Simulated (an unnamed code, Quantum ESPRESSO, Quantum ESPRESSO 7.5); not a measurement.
## Ballistic transmission: 5 layers of MgO(001) between Pt(100) leads

How well does the junction conduct in the ballistic limit? It is: 5 layers of MgO(001) between Pt(100) leads.

Program: Quantum ESPRESSO 7.5. Level of theory: plane-wave DFT, PBE, GBRV ultrasoft pseudopotentials (cross-check by the unnamed code with PAW datasets). Results are calculated unless marked as measured.

**1. The structure**

The cell holds 27 atoms: 17 Pt, 5 O and 5 Mg. Cell: a = 2.807 Å, b = 2.807 Å, c = 44.960 Å, α = 90.0°, β = 90.0°, γ = 90.0°. It derives from MgO. Regions: left lead, 8 atoms (8 Pt); channel, 11 atoms (5 O, 5 Mg and 1 Pt); right lead, 8 atoms (8 Pt). The structure is stacked along c, and the current runs across the ab planes.

**2. Ground state**

One periodic cell holds a stretch of lead, the junction and more lead; the atoms stay as built.

Input file scf.in:

```
&control
  prefix = 'scf'
  outdir = './out'
  pseudo_dir = './pseudo'
  calculation = 'scf'
  tprnfor = .true.
/
&system
  ibrav = 0
  nat = 27
  ntyp = 3
  ecutwfc = 40
  ecutrho = 200
  occupations = 'smearing'
  smearing = 'mv'
  degauss = 0.01
/
&electrons
  conv_thr = 1e-07
  mixing_beta = 0.25
  electron_maxstep = 120
  mixing_mode = 'local-TF'
/
ATOMIC_SPECIES
  Pt  195.0840  pt_pbe_v1.4.uspp.F.UPF
  O   15.9990  o_pbe_v1.2.uspp.F.UPF
  Mg  24.3050  mg_pbe_v1.4.uspp.F.UPF
CELL_PARAMETERS angstrom
  2.80721392131059 0.00000000000000 0.00000000000000
  0.00000000000000 2.80721392131059 0.00000000000000
  0.00000000000000 0.00000000000000 44.96000000000000
ATOMIC_POSITIONS crystal
  Pt  0.000000000000 0.000000000000 0.000000000000
  Pt  0.500000000000 0.500000000000 0.044150355872
  Pt  0.000000000000 0.000000000000 0.088300711744
  Pt  0.500000000000 0.500000000000 0.132451067616
  Pt  0.000000000000 0.000000000000 0.176601423488
  Pt  0.500000000000 0.500000000000 0.220751779359
  Pt  0.000000000000 0.000000000000 0.264902135231
  Pt  0.500000000000 0.500000000000 0.309052491103
  O   0.500000000000 0.500000000000 0.357984875445
  Mg  0.000000000000 0.000000000000 0.357984875445
  O   0.000000000000 0.000000000000 0.406917259786
  Mg  0.500000000000 0.500000000000 0.406917259786
  O   0.500000000000 0.500000000000 0.455849644128
  Mg  0.000000000000 0.000000000000 0.455849644128
  O   0.000000000000 0.000000000000 0.504782028470
  Mg  0.500000000000 0.500000000000 0.504782028470
  O   0.500000000000 0.500000000000 0.553714412811
  Mg  0.000000000000 0.000000000000 0.553714412811
  Pt  0.500000000000 0.500000000000 0.602646797153
  Pt  0.000000000000 0.000000000000 0.646797153025
  Pt  0.500000000000 0.500000000000 0.690947508897
  Pt  0.000000000000 0.000000000000 0.735097864769
  Pt  0.500000000000 0.500000000000 0.779248220641
  Pt  0.000000000000 0.000000000000 0.823398576512
  Pt  0.500000000000 0.500000000000 0.867548932384
  Pt  0.000000000000 0.000000000000 0.911699288256
  Pt  0.500000000000 0.500000000000 0.955849644128
K_POINTS automatic
  8 8 1 0 0 0
```

Run with:

```console
$ OMP_NUM_THREADS=1 mpirun -n 4 pw.x -nk 4 -in scf.in > scf.out
```

The program printed:

```text
Program PWSCF v.7.5 starts
[citation notice left out]

     Parallel version (MPI & OpenMP), running on       4 processor cores
     Number of MPI processes:                 4
     Threads/MPI process:                     1

     MPI processes distributed on     1 nodes
[...]
Current dimensions of program PWSCF are:
     Max number of different atomic species (ntypx) = 10
     Max number of k-points (npk) =  40000
     Max angular momentum in pseudopotentials (lmaxx) =  4
     Message from routine setup:
     using ibrav=0 with symmetry is DISCOURAGED, use correct ibrav instead

     K-points division:     npool     =       4
     Subspace diagonalization in iterative solution of the eigenvalue problem:
     a serial algorithm will be used

     G-vector sticks info
     --------------------
     sticks:   dense  smooth     PW     G-vecs:    dense   smooth      PW
     Sum         437     357    113               113891    81811   14753

     Using Slab Decomposition

     bravais-lattice index     =            0
     lattice parameter (alat)  =       5.3049  a.u.
     unit-cell volume          =    2390.9689 (a.u.)^3
     number of atoms/cell      =           27
     number of atomic types    =            3
     number of electrons       =       352.00
     number of Kohn-Sham states=          211
     kinetic-energy cutoff     =      40.0000  Ry
     charge density cutoff     =     200.0000  Ry
     scf convergence threshold =      1.0E-07
     mixing beta               =       0.2500
     number of iterations used =            8  local-TF  mixing
     Exchange-correlation=  SLA  PW   PBX  PBC
                           (   1   4   3   4   0   0   0)

     celldm(1)=   5.304865  celldm(2)=   0.000000  celldm(3)=   0.000000
     celldm(4)=   0.000000  celldm(5)=   0.000000  celldm(6)=   0.000000

     crystal axes: (cart. coord. in units of alat)
               a(1) = (   1.000000   0.000000   0.000000 )
               a(2) = (   0.000000   1.000000   0.000000 )
               a(3) = (   0.000000   0.000000  16.015880 )

     reciprocal axes: (cart. coord. in units 2 pi/alat)
               b(1) = (  1.000000  0.000000  0.000000 )
               b(2) = (  0.000000  1.000000  0.000000 )
               b(3) = (  0.000000  0.000000  0.062438 )

     PseudoPot. # 1 for Pt read from file:
     ./pseudo/pt_pbe_v1.4.uspp.F.UPF
     Pseudo is Ultrasoft + core correction, Zval = 16.0
     Generated by new atomic code, or converted to UPF format
     Using radial grid of  985 points,  6 beta functions with:
                l(1) =   0
                l(2) =   0
                l(3) =   1
                l(4) =   1
                l(5) =   2
                l(6) =   2
     Q(r) pseudized with  8 coefficients,  rinner =    1.300   1.300   1.300
                                                       1.300   1.300

     PseudoPot. # 2 for O  read from file:
     ./pseudo/o_pbe_v1.2.uspp.F.UPF
     Pseudo is Ultrasoft + core correction, Zval =  6.0
     Generated by new atomic code, or converted to UPF format
     Using radial grid of  737 points,  5 beta functions with:
                l(1) =   0
                l(2) =   0
                l(3) =   1
                l(4) =   1
                l(5) =   2
     Q(r) pseudized with  8 coefficients,  rinner =    0.900   0.900   0.900
                                                       0.900   0.900

     PseudoPot. # 3 for Mg read from file:
     ./pseudo/mg_pbe_v1.4.uspp.F.UPF
     Pseudo is Ultrasoft, Zval = 10.0
     Generated by new atomic code, or converted to UPF format
     Using radial grid of  821 points,  7 beta functions with:
                l(1) =   0
                l(2) =   0
                l(3) =   0
                l(4) =   1
                l(5) =   1
                l(6) =   2
                l(7) =   2
     Q(r) pseudized with  8 coefficients,  rinner =    1.200   1.200   1.200
                                                       1.200   1.200

     atomic species   valence    mass     pseudopotential
     Pt               16.00   195.08400     Pt( 1.00)
     O                 6.00    15.99900     O ( 1.00)
     Mg               10.00    24.30500     Mg( 1.00)

      8 Sym. Ops. (no inversion) found

   Cartesian axes

     site n.     atom                  positions (alat units)
         1        Pt     tau(   1) = (   0.0000000   0.0000000   0.0000000  )
         2        Pt     tau(   2) = (   0.5000000   0.5000000   0.7071068  )
         3        Pt     tau(   3) = (   0.0000000   0.0000000   1.4142136  )
         4        Pt     tau(   4) = (   0.5000000   0.5000000   2.1213203  )
         5        Pt     tau(   5) = (   0.0000000   0.0000000   2.8284271  )
         6        Pt     tau(   6) = (   0.5000000   0.5000000   3.5355339  )
         7        Pt     tau(   7) = (   0.0000000   0.0000000   4.2426407  )
         8        Pt     tau(   8) = (   0.5000000   0.5000000   4.9497475  )
         9        O      tau(   9) = (   0.5000000   0.5000000   5.7334426  )
        10        Mg     tau(  10) = (   0.0000000   0.0000000   5.7334426  )
        11        O      tau(  11) = (   0.0000000   0.0000000   6.5171378  )
        12        Mg     tau(  12) = (   0.5000000   0.5000000   6.5171378  )
        13        O      tau(  13) = (   0.5000000   0.5000000   7.3008330  )
        14        Mg     tau(  14) = (   0.0000000   0.0000000   7.3008330  )
        15        O      tau(  15) = (   0.0000000   0.0000000   8.0845282  )
        16        Mg     tau(  16) = (   0.5000000   0.5000000   8.0845282  )
        17        O      tau(  17) = (   0.5000000   0.5000000   8.8682233  )
        18        Mg     tau(  18) = (   0.0000000   0.0000000   8.8682233  )
        19        Pt     tau(  19) = (   0.5000000   0.5000000   9.6519185  )
        20        Pt     tau(  20) = (   0.0000000   0.0000000  10.3590253  )
        21        Pt     tau(  21) = (   0.5000000   0.5000000  11.0661321  )
        22        Pt     tau(  22) = (   0.0000000   0.0000000  11.7732389  )
        23        Pt     tau(  23) = (   0.5000000   0.5000000  12.4803456  )
        24        Pt     tau(  24) = (   0.0000000   0.0000000  13.1874524  )
        25        Pt     tau(  25) = (   0.5000000   0.5000000  13.8945592  )
        26        Pt     tau(  26) = (   0.0000000   0.0000000  14.6016660  )
        27        Pt     tau(  27) = (   0.5000000   0.5000000  15.3087728  )

     number of k points=    15  Marzari-Vanderbilt smearing, width (Ry)=  0.0100
                       cart. coord. in units 2pi/alat
[...]
15.8888  15.9183  15.9536  15.9618  16.1030  16.1423  16.1585  16.2181
    16.3399  16.3550  16.3766  16.5384  16.5849  16.6059  16.6433  16.7809
    16.8201  16.8461  16.9734  16.9910  17.0357  17.0591  17.2046  17.2225
    17.2831  17.5372  17.8065  18.0643  18.3014  18.3093  18.5009  18.5381
    18.6710  18.6884  18.7146  18.7540  18.8267  18.8660  18.8958  18.9224
    18.9902  19.0344  19.0351  19.0498  19.1220  19.1236  19.1279  19.1427
    19.4212  20.0656  20.8165  21.6157  22.3838  22.7171  22.8118  22.9036
    22.9327  23.5347  23.6424  24.1223  24.4884  24.6498  24.6896  25.1367
    25.3406  25.4507  25.7820  26.0295  26.4764  26.6710  26.7597  27.2009
    27.5854  27.7931  27.9568

          k = 0.0000-0.5000 0.0000 ( 10210 PWs)   bands (ev):

   -56.4785 -56.4782 -56.4719 -56.2531 -56.2530 -33.8021 -33.7996 -33.7994
   -33.7950 -33.7853 -33.7847 -33.7607 -33.7555 -33.7369 -33.7274 -33.7097
   -33.6980 -33.6904 -33.6574 -33.6544 -33.5697 -33.5652 -33.5565 -33.5478
   -33.5347 -33.5344 -33.5138 -33.5117 -33.5018 -33.4969 -33.4901 -33.4803
   -33.4803 -33.4711 -33.4711 -33.4695 -33.4674 -33.4579 -33.4573 -33.4553
   -33.4460 -33.4460 -33.4447 -33.4447 -33.4397 -33.4397 -33.4386 -33.4385
   -33.3866 -33.3866 -33.3520 -33.3520 -33.3286 -33.3286 -33.1878 -33.1878
   -23.3389 -23.3384 -23.3208 -23.3050 -23.2812 -23.2765 -23.2156 -23.2154
   -23.2103 -23.0921 -23.0920 -23.0691 -23.0689 -22.9904 -22.9903  -0.6425
    -0.6329  -0.6106  -0.5913  -0.5818  10.6890  10.7041  10.9725  11.1018
    11.3224  12.1629  12.1631  12.2323  12.2432  12.3616  12.3741  12.4642
    12.5667  12.6861  12.6995  12.7800  12.9752  13.0283  13.1349  13.2434
    13.4134  13.4700  13.6686  13.8351  13.9514  14.2340  14.2424  14.7939
    14.7939  14.7963  14.8453  14.8935  14.8962  14.8976  14.9816  15.0325
    15.0752  15.1273  15.1338  15.1355  15.1944  15.2314  15.2337  15.2528
    15.3303  15.3581  15.3834  15.3842  15.4387  15.4418  15.4489  15.4804
    15.4804  15.4941  15.5488  15.5490  15.5851  15.6596  15.6652  15.8188
    15.8324  15.8894  15.8980  16.0115  16.0261  16.2287  16.2322  16.2959
    16.3402  16.4347  16.4586  16.6085  16.7064  16.7649  16.7660  16.8411
    17.2920  17.3622  17.5063  17.5788  17.6710  17.8348  17.8383  17.9038
    17.9097  18.1228  18.1787  18.3861  18.4066  18.4388  18.4397  18.6540
    18.6733  18.8079  18.8485  18.8561  18.9960  18.9965  19.0862  19.0868
    19.1524  19.4844  19.5277  19.8973  19.9489  20.2388  20.2961  20.5016
    20.5432  20.6799  20.7050  20.7834  20.7946  20.8405  20.8465  20.8688
    20.8695  23.3535  23.4473  24.2963  24.5752  24.7403  24.8011  24.9689
    25.0841  25.2710  25.3820  25.6362  25.9409  25.9944  26.5722  26.7322
    26.7554  27.3286  27.5810

          k = 0.1250 0.1250 0.0000 ( 10299 PWs)   bands (ev):

   -56.4849 -56.4831 -56.4749 -56.2579 -56.2577 -33.7596 -33.7591 -33.7475
   -33.7253 -33.7093 -33.6863 -33.6596 -33.6305 -33.6027 -33.5811 -33.5805
   -33.5772 -33.5709 -33.5541 -33.5537 -33.5429 -33.5397 -33.5384 -33.5325
   -33.5285 -33.5214 -33.5129 -33.5071 -33.5065 -33.4963 -33.4877 -33.4852
   -33.4817 -33.4706 -33.4621 -33.4615 -33.4502 -33.4445 -33.4360 -33.4331
   -33.4197 -33.4161 -33.4121 -33.4104 -33.4098 -33.4052 -33.3894 -33.3894
   -33.3746 -33.3746 -33.3382 -33.3382 -33.2234 -33.2234 -33.2222 -33.2222
   -23.3338 -23.3142 -23.2818 -23.2460 -23.2437 -23.2381 -23.2371 -23.2301
   -23.2247 -23.0744 -23.0742 -23.0150 -23.0149 -23.0125 -23.0124  -1.7514
    -1.5188  -1.1972  -0.8546  -0.5888  10.1051  10.2112  10.3847  10.6129
    10.8715  11.0975  11.4014  11.4751  11.9360  11.9549  12.4938  12.5369
    12.9764  13.0017  13.0278  13.0357  13.1109  13.2045  13.2537  13.2621
    13.3592  13.4034  13.4437  13.4769  13.5847  13.7124  13.8141  13.8520
    13.9886  13.9904  14.0037  14.0594  14.1706  14.2599  14.3232  14.3486
    14.4057  14.5068  14.6305  14.6751  14.8233  14.8340  14.9339  14.9709
    14.9971  15.0235  15.0280  15.1627  15.4460  15.4462  15.6185  15.6278
    15.7295  15.7315  15.8218  15.8261  15.9138  15.9168  15.9179  15.9275
    15.9339  15.9500  15.9624  16.0132  16.0993  16.1445  16.3175  16.3361
    16.5584  16.5713  16.7683  16.8434  16.8779  16.9052  16.9533  16.9971
    17.0230  17.0379  17.0499  17.0978  17.1001  17.1457  17.1989  17.3869
    17.4763  17.5993  17.7420  17.7533  17.7694  17.8260  17.8687  17.9177
    18.0746  18.0977  18.1858  18.2497  18.2637  18.3104  18.3296  18.3719
    18.4868  18.5375  18.6794  18.8626  18.9258  19.1330  19.2034  19.3487
    19.4890  19.5224  19.8764  20.3083  20.7839  21.3686  21.8905  22.5611
    22.7705  23.4301  23.5771  24.5748  25.9269  26.7504  26.7752  26.9264
    27.2807  27.5935  27.6072  28.0587  28.3547  28.4873  28.9504  29.3101
    29.3904  29.6360  29.7751

[...]
the Fermi energy is    19.0763 ev

!    total energy              =   -4370.92454546 Ry
     estimated scf accuracy    <       0.00000007 Ry
     smearing contrib. (-TS)   =      -0.00072204 Ry
     internal energy E=F+TS    =   -4370.92382341 Ry

     The total energy is F=E-TS. E is the sum of the following terms:
     one-electron contribution =   -1160.27376513 Ry
     hartree contribution      =     842.28983156 Ry
     xc contribution           =   -1090.07227689 Ry
     ewald contribution        =   -2962.86761295 Ry

     convergence has been achieved in  41 iterations

     negative rho (up, down):  3.085E+00 0.000E+00

     Forces acting on atoms (cartesian axes, Ry/au):

     atom    1 type  1   force =     0.00000000    0.00000000   -0.00059578
     atom    2 type  1   force =     0.00000000    0.00000000   -0.00047684
     atom    3 type  1   force =     0.00000000    0.00000000    0.00030195
     atom    4 type  1   force =     0.00000000    0.00000000    0.00077238
     atom    5 type  1   force =     0.00000000    0.00000000    0.00098517
     atom    6 type  1   force =     0.00000000    0.00000000    0.00219443
     atom    7 type  1   force =     0.00000000    0.00000000   -0.01906456
     atom    8 type  1   force =     0.00000000    0.00000000   -0.03788402
     atom    9 type  2   force =     0.00000000    0.00000000    0.07580988
     atom   10 type  3   force =     0.00000000    0.00000000   -0.03706659
     atom   11 type  2   force =     0.00000000    0.00000000    0.00108230
     atom   12 type  3   force =     0.00000000    0.00000000    0.00068646
     atom   13 type  2   force =     0.00000000    0.00000000   -0.00003156
     atom   14 type  3   force =     0.00000000    0.00000000    0.00002322
     atom   15 type  2   force =     0.00000000    0.00000000   -0.00109389
     atom   16 type  3   force =     0.00000000    0.00000000   -0.00068085
     atom   17 type  2   force =     0.00000000    0.00000000   -0.07577898
     atom   18 type  3   force =     0.00000000    0.00000000    0.03701055
     atom   19 type  1   force =     0.00000000    0.00000000    0.03788269
     atom   20 type  1   force =     0.00000000    0.00000000    0.01907038
     atom   21 type  1   force =     0.00000000    0.00000000   -0.00219037
     atom   22 type  1   force =     0.00000000    0.00000000   -0.00098302
     atom   23 type  1   force =     0.00000000    0.00000000   -0.00076855
     atom   24 type  1   force =     0.00000000    0.00000000   -0.00029574
     atom   25 type  1   force =     0.00000000    0.00000000    0.00048488
     atom   26 type  1   force =     0.00000000    0.00000000    0.00060364
     atom   27 type  1   force =     0.00000000    0.00000000    0.00000282

     Total force =     0.133597     Total SCF correction =     0.001692

[...]
=------------------------------------------------------------------------------=
   JOB DONE.
=------------------------------------------------------------------------------=
```

Wall time 21 min (4 MPI ranks of Arm Neoverse V2, shared host); peak memory 2.1 GiB; 84 min of CPU time.

Read from the output:

```
free energy  : -59469.4580 eV
Fermi energy : 19.08 eV
```

The program's own clock; routines nest. Time by routine:

| routine | wall time (s) | calls |
| --- | --- | --- |
| PWSCF | 1258 | 1 |
| electrons | 1240 | 1 |
| c_bands | 1104 | 41 |
| cegterg | 1045 | 164 |
| h_psi | 485.4 | 765 |
| fftw | 262.3 | 194366 |
| vloc_psi | 238 | 765 |
| calbec | 178.3 | 945 |
| add_vuspsi | 122 | 765 |
| s_psi | 121.8 | 765 |
| h_psi:calbec | 121.2 | 765 |
| sum_band | 118 | 41 |
| cdiaghg | 42.92 | 761 |
| init_run | 11.18 | 1 |

The run needed 41 iterations to bring the estimated error under 1e-07 Ry; the largest force on any atom, held or free, is 1.95 eV/Å.

(Part 1 of 4 ends here.)

[Logs are printed without paths, hosts, clocks, repeated set-up lines and the standing remarks that a program may print on its own settings, such as how far it seeks lower states.]

[Hosts, paths, dates, database ids (printed as entryN), source tags and the programs' standing remarks are cut or masked in the printed files.]

[Maps of the electrostatic potential energy from the unnamed code leave out the sawtooth potential of an applied field or a dipole correction, so their vacuum need not be flat; planar profiles and work functions include it.]
